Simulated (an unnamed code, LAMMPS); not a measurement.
# Glassy 79TiO2-21SiO2 (mol %) (99 atoms): from LDA to hybrid functionals, part 2 of 2

Wanted: a ladder of functionals for glassy 79TiO2-21SiO2 (mol %) (99 atoms) at one geometry.

unnamed code; Kohn-Sham DFT, PBE, PAW (set soft_2), plane waves.

The cell: 26 Ti, 7 Si and 66 O. The quench rate of 50 K/ps is many orders above laboratory rates. The network of bonds at the start is that of the classical potential that made the cell. Sampling is at Γ alone, for a cell whose shortest periodic width is 11 Å.

So far. Step 7 (Functional PBE0): Forces differ from the reference by 154 meV/Å r.m.s., 15 % of their size; the pressure by -4.8 GPa and the gap by +2.3 eV. It took 5.3 min and 24 cycles; the reference's time can't be set against it, since the two runs asked for unlike analyses. Step 8 (Functional PBEsol): Forces differ from the reference by 91 meV/Å r.m.s., 8.8 % of their size; the pressure by -3.6 GPa and the gap by -0.012 eV.

## Step 10: What the reference run shows

With the settings judged, the reference run is read for its physics.

Neighbours are counted within 2.64 Å (O-Ti), 2.08 Å (O-Si).

Length of the force by element and coordination:

```csv
element,coordination,atoms,mean length of the force (eV/Å),spread,least,most
O,all,66,1.46,0.642,0.216,3.12
O,2,60,1.50,0.659,0.216,3.12
O,3,6,1.10,0.244,0.761,1.33
Si,all,7,1.75,0.613,0.798,2.54
Ti,all,26,2.08,0.832,0.659,4.20
Ti,4,20,1.99,0.870,0.659,4.20
Ti,5,6,2.39,0.596,1.40,3.17
```

Löwdin charges by element and coordination (they lack the spilled electrons, 0.038 e an atom on average):

| element | coordination | atoms | mean charge (e) | spread | least | most |
| --- | --- | --- | --- | --- | --- | --- |
| O | all | 66 | -0.655 | 0.0629 | -0.808 | -0.532 |
| O | 2 | 60 | -0.653 | 0.0653 | -0.808 | -0.532 |
| O | 3 | 6 | -0.674 | 0.0196 | -0.695 | -0.651 |
| Si | all | 7 | 1.71 | 0.0232 | 1.69 | 1.75 |
| Ti | all | 26 | 1.34 | 0.0316 | 1.27 | 1.39 |
| Ti | 4 | 20 | 1.35 | 0.034 | 1.27 | 1.39 |
| Ti | 5 | 6 | 1.33 | 0.0154 | 1.30 | 1.34 |

States in the cell by windows of 1 eV, zero at the Fermi level; the larger projections on atomic orbitals stand beside the total:

```csv
from (eV),to (eV),total,O p,Ti d,O s
-18,-17,17.2,0.2,0.4,13.2
-17,-16,65.4,0.3,3.5,53.3
-16,-15,37.4,0.1,2.9,32.3
-15,-9,0.0,0.0,0.0,0.0
-9,-8,0.1,0.1,0.0,0.0
-8,-7,2.4,1.6,0.1,0.2
-7,-6,9.3,6.0,0.7,0.8
-6,-5,4.2,2.9,0.3,0.2
-5,-4,40.6,29.1,5.7,0.6
-4,-3,86.6,60.9,21.4,0.3
-3,-2,96.3,77.0,15.2,0.7
-2,-1,84.2,74.0,7.3,0.6
-1,0,70.3,65.6,3.4,0.3
0,1,2.0,1.9,0.1,0.0
1,2,0.0,0.0,0.0,0.0
2,3,4.6,0.4,3.9,0.0
3,4,58.4,6.1,48.9,1.0
4,5,68.6,11.3,51.4,2.1
```

The curve was stored every 0.10 eV, coarse against its broadening of 0.08 eV, so these counts are rough.

With fixed occupations the program's Fermi level is the highest filled level; weight inside the gap is the broadening of levels at its edges.

Between -26 and -18 eV lie 12 more states.

The stored curve holds about 528 of the 736 electrons; the rest, give or take the few that broadening carries across the Fermi level, lie in deeper levels below its range.

The levels nearest the highest filled one (over half full), pooled over k-points and spins:

| level less the highest filled one (eV) | occupation |
| --- | --- |
| -0.225 | 2 |
| -0.202 | 2 |
| -0.156 | 2 |
| -0.111 | 2 |
| -0.0376 | 2 |
| 0 | 2 |
| 2.74 | 0 |
| 2.88 | 0 |
| 3.02 | 0 |
| 3.08 | 0 |
| 3.14 | 0 |
| 3.16 | 0 |

Electrostatic potential energy in the bc plane at fractional x = 0.117, with atoms of Ti and Si and O within 0.2 Å of it. With pseudopotentials it is smooth inside the atoms' cores, unlike the true potential.

Values in eV, 13 rows by 16 columns, each cell a mean:
```
-25   2   8   7   7  -8  -8   2   2  -5   2   8   9   8   1 -25
-31  -5   8   9  10  10  10   8   7   5   7  10  10  10   9  -1
-17 -21  -7  -8  -4   9   9   9   7   4   5   5  10  11  11   7
-10 -35 -23 -23 -20 -11  -8  -5   0   7  -4 -33  -2  11  10   8
  5  -3   3   7  -6 -32 -27   0   8   9   5  -7   5  10  10  10
 11  10  10   9   4  -9  -5   7  10   8   5   4   6   9  11  11
 11  11  11  10   8   3   8   9   9  -5  -2   8   9  10  11  11
 10  10   8   5   4  -4   2   7   3 -10  -6   6  -4  -8   9  11
 10   8 -10 -32  -5 -12 -13 -22 -10 -33 -27   1 -14 -19   9  11
 10   8   4  -2   6   5   1  -8   2 -10 -11   6  10  10  11  11
 10   9   9   9   8   9  10  10   9   5 -13   4   9  10  10  10
  4   8   9   6   6   8   9   7   7   7   3  -2   4   6   7   4
-27   0   7   4   2 -21 -19   1   0   5   3  -2   3 -16 -12 -27
```
Columns run along b (11.4 Å; values clipped at the 3rd and 97th percentile), rows up along c (11.4 Å). Atoms in or near the plane, at fractional coordinates: Ti at (0.36, 0.65), Si at (0.99, 0.99), O at (0.03, 0.85), O at (0.24, 0.75), O at (0.36, 0.00), O at (0.81, 0.36), O at (0.71, 0.71), O at (0.20, 0.33).

Valence density in the bc plane at fractional x = 0.117, with atoms of Ti and Si and O within 0.2 Å of it. It is the smooth field of the valence electrons, not physical close to the nuclei.

Ten steps, logarithmic in the rise over the least value, from '0' (0.0 e/Å³) to '9' (8.4 e/Å³), each cell a mean:
```
23321100136886433355532112344432
55421000023443212356542000111234
88641000001111001234421000000136
89742122210000001112211000000136
67643356642100111111223221000024
34323579863212344322357752100012
23323578865554566422479974100001
34443345558986565322368863100001
34442112258997332211234431000001
23321001136774211111222210000000
01110001245542100134432100000000
00000001245532001256642100000000
00000001133321001256642111110000
00001122222221111234432235542100
00013565434444433368752368874100
00124798645556765599973368874100
00124788533357875579862235542100
00012454311235654345553212210000
00001111100012221135665210000000
00000000000000000125665210000000
01111100000000000013443211111100
22333211112332100011223322444321
33444211235765321111223334676532
23443211247997432233322224677542
```
Columns run along b (11.4 Å), rows up along c (11.4 Å). Atoms in or near the plane, at fractional coordinates: Ti at (0.36, 0.65), Si at (0.99, 0.99), O at (0.03, 0.85), O at (0.24, 0.75), O at (0.36, 0.00), O at (0.81, 0.36), O at (0.71, 0.71), O at (0.20, 0.33).

Mean Löwdin charges: O -0.65, Si +1.71, Ti +1.34 e (they miss 0.51 % of the electrons, so they add up to more than the cell's charge). The largest share in the top eV of filled states is O p (94 % of the projected weight), and in the lowest eV of empty states Ti d (86 % of the projected weight).

## Step 11: Distances and neighbours

Bonds and neighbours are counted at the geometry of the runs.

Density 2.82 g/cm³, 14.87 Å³ an atom.

g(r), total and by pair (bins of 0.2 Å):

| r (Å) | total | O-O | O-Ti | O-Si | Ti-Ti | Ti-Si | Si-Si |
| --- | --- | --- | --- | --- | --- | --- | --- |
| 1.50 | 0.43 | 0.00 | 0.00 | 4.60 | 0.00 | 0.00 | 0.00 |
| 1.70 | 2.73 | 0.00 | 5.39 | 8.90 | 0.00 | 0.00 | 0.00 |
| 1.90 | 1.91 | 0.00 | 5.46 | 0.00 | 0.00 | 0.00 | 0.00 |
| 2.10 | 0.05 | 0.00 | 0.15 | 0.00 | 0.00 | 0.00 | 0.00 |
| 2.30 | 0.02 | 0.00 | 0.06 | 0.00 | 0.00 | 0.00 | 0.00 |
| 2.50 | 0.39 | 0.80 | 0.10 | 0.00 | 0.00 | 0.00 | 0.00 |
| 2.70 | 1.30 | 2.78 | 0.14 | 0.16 | 0.00 | 0.00 | 0.00 |
| 2.90 | 1.27 | 2.79 | 0.09 | 0.00 | 0.00 | 0.00 | 0.00 |
| 3.10 | 0.77 | 1.24 | 0.21 | 0.25 | 0.52 | 1.66 | 4.75 |
| 3.30 | 0.90 | 0.92 | 0.46 | 0.11 | 2.05 | 4.75 | 0.00 |
| 3.50 | 1.01 | 0.74 | 0.90 | 0.62 | 3.98 | 0.81 | 0.00 |
| 3.70 | 0.88 | 0.55 | 1.23 | 1.54 | 0.63 | 0.46 | 0.00 |
| 3.90 | 0.89 | 0.63 | 1.09 | 1.82 | 0.58 | 0.42 | 0.00 |
| 4.10 | 1.15 | 0.71 | 1.76 | 1.44 | 0.82 | 0.57 | 1.44 |
| 4.30 | 1.09 | 0.73 | 1.48 | 1.44 | 1.32 | 0.52 | 0.00 |
| 4.50 | 1.33 | 0.96 | 1.66 | 2.00 | 1.21 | 1.12 | 2.37 |
| 4.70 | 1.06 | 0.89 | 1.35 | 0.69 | 1.10 | 1.16 | 1.12 |
| 4.90 | 0.94 | 1.02 | 0.88 | 0.73 | 0.71 | 1.48 | 1.95 |
| 5.10 | 1.09 | 1.49 | 0.73 | 0.72 | 0.87 | 1.10 | 0.90 |
| 5.30 | 1.03 | 1.27 | 0.80 | 0.59 | 1.23 | 1.03 | 1.75 |
| 5.50 | 0.94 | 1.25 | 0.54 | 0.71 | 1.04 | 1.38 | 0.00 |

Bonds by pair of elements; cutoffs follow the first minimum of g(r), held within bounds set by covalent radii, and pairs that aren't listed don't count as bonded:

```
pair A-B  cutoff (Å)  bonds  mean length (Å)  spread (Å)  shortest (Å)  B about A  A about B
    O-Ti        2.64    110             1.84       0.148          1.68       1.67       4.23
    O-Si        2.08     28             1.62       0.032          1.56      0.424          4
```

How many atoms have how many bonded neighbours:

| element | mean | 2 | 3 | 4 | 5 |
| --- | --- | --- | --- | --- | --- |
| O | 2.09 | 60 | 6 | 0 | 0 |
| Si | 4 | 0 | 0 | 7 | 0 |
| Ti | 4.23 | 0 | 0 | 20 | 6 |

Rings of the network by King's shortest-path rule, up to 12 atoms, one path for each pair of neighbours; H, halogens, alkali and alkaline-earth atoms are left out, and the last column divides by all other atoms, bonded or not:

```csv
ring size (atoms),rings,per network atom
4,3,0.03
6,5,0.051
8,13,0.131
10,21,0.212
12,31,0.313
```

For some of the pairs, g(r) has its first main peak near 1.8 Å (O-Ti), 1.6 Å (O-Si), 3.5 Å (Ti-Ti) and 3.3 Å (Ti-Si). Counting bonds as in the table, 91 % of O atoms have 2, all Si atoms have 4 and 77 % of Ti atoms have 4 bonded neighbours. Rings of 12 atoms are the most common (42 % of those counted); sizes run from 4 to 12, where the search stops.

The surroundings of Ti11, which has 5 bonded neighbours where the commonest count for Ti is 4, nearest first, numbered as they follow in the input and with coordinates relative to it.

```csv
atom,x,y,z,distance (Å),bonds,Löwdin charge (e),Fx,Fy,Fz (eV/Å)
Ti11,0.00,0.00,0.00,0.00,5,1.34,-2.14,1.67,-1.64
O57,1.07,-1.43,0.10,1.79,2,-0.60,0.16,-0.28,-0.39
O78,-1.32,-0.69,1.03,1.81,2,-0.60,-0.03,0.88,0.44
O61,-0.86,0.00,-1.65,1.86,2,-0.71,2.18,-0.87,1.21
O75,-0.53,1.78,0.52,1.93,3,-0.65,0.18,0.52,0.54
O66,1.62,1.32,-0.62,2.18,3,-0.69,0.32,-0.45,0.53
Ti20,-2.27,2.22,0.49,3.22,4,1.30,1.25,-4.01,0.07
Si32,-2.08,0.75,-2.39,3.26,4,1.69,1.21,1.69,1.22
```

The column of bonds counts only the pairs O-Ti within 2.64 Å, O-Si within 2.08 Å; other neighbours, such as metal atoms beside each other in a compound, aren't counted, and periodic images can show an atom twice.

## Step 12: Outcome

| Property | Result |
| --- | --- |
| free energy per atom | -1080.8869 eV/atom |
| pressure | 7.579 GPa |
| r.m.s. force component | 1.043 eV/Å |
| gap (highest filled to lowest empty level) | 2.743 eV |
| wall time of the 6 DFT runs | 12 min |

What this shows: In order of size, the gap is 2.68 eV (LDA), 2.73 eV (PBEsol), 2.74 eV (PBE), 3.09 eV (r2SCAN), 4.31 eV (HSE06) and 5.08 eV (PBE0). Among the changes of functional, dispersion, potentials or spin set against this reference, functional LDA moves the forces most, by 182 meV/Å r.m.s. (17 %). The gap changes by +1.57 eV with HSE06.

The highest filled and lowest empty levels differ by 2.74 eV (at Γ alone); a semilocal functional tends to put such gaps too low. In a disordered cell it changes from sample to sample, and tail or defect levels can set it. Counting bonds as in the table, 91 % of O atoms have 2, all Si atoms have 4 and 77 % of Ti atoms have 4 bonded neighbours.

**Limits.** The force components of 1.0 eV/Å r.m.s. hold both thermal displacement and the mismatch between the potential that made the cell and DFT. The stress is far from hydrostatic: its diagonal is 7.3, 9.7, 5.8 GPa, compression counted positive. The pressure of 7.6 GPa is that of one thermal frame, in which the classical model's bond lengths enter as well as the volume, without the kinetic term.

Wall times in the study that this comes from, which may hold more runs than are used here (Ti26Si7O66, 99 atoms), on shared hosts:

| program | run | level | k-mesh | cutoff | hardware | wall time |
| --- | --- | --- | --- | --- | --- | --- |
| unnamed code | SCF and DOS | PBE | 1×1×1 | 420 eV | 4 threads of Intel Xeon 6975P-C (Granite Rapids) | 15 s |
| unnamed code | SCF and DOS | HSE06 | 1×1×1 | 420 eV | 4 threads of Intel Xeon 6975P-C (Granite Rapids) | 5.5 min |
| unnamed code | SCF and DOS | r2SCAN | 1×1×1 | 500 eV | 4 threads of Intel Xeon 6975P-C (Granite Rapids) | 38 s |
| unnamed code | SCF and DOS | LDA | 1×1×1 | 420 eV | 4 threads of Intel Xeon 6975P-C (Granite Rapids) | 15 s |
| unnamed code | SCF and DOS | PBE0 | 1×1×1 | 420 eV | 4 threads of Intel Xeon 6975P-C (Granite Rapids) | 5.3 min |
| unnamed code | SCF and DOS | PBEsol | 1×1×1 | 420 eV | 4 threads of Intel Xeon 6975P-C (Granite Rapids) | 15 s |

[Logs are printed without paths, hosts, clocks, repeated set-up lines and the standing remarks that a program may print on its own settings, such as how far it seeks lower states.]

[Hosts, paths, dates, database ids (printed as entryN), source tags and the programs' standing remarks are cut or masked in the printed files.]
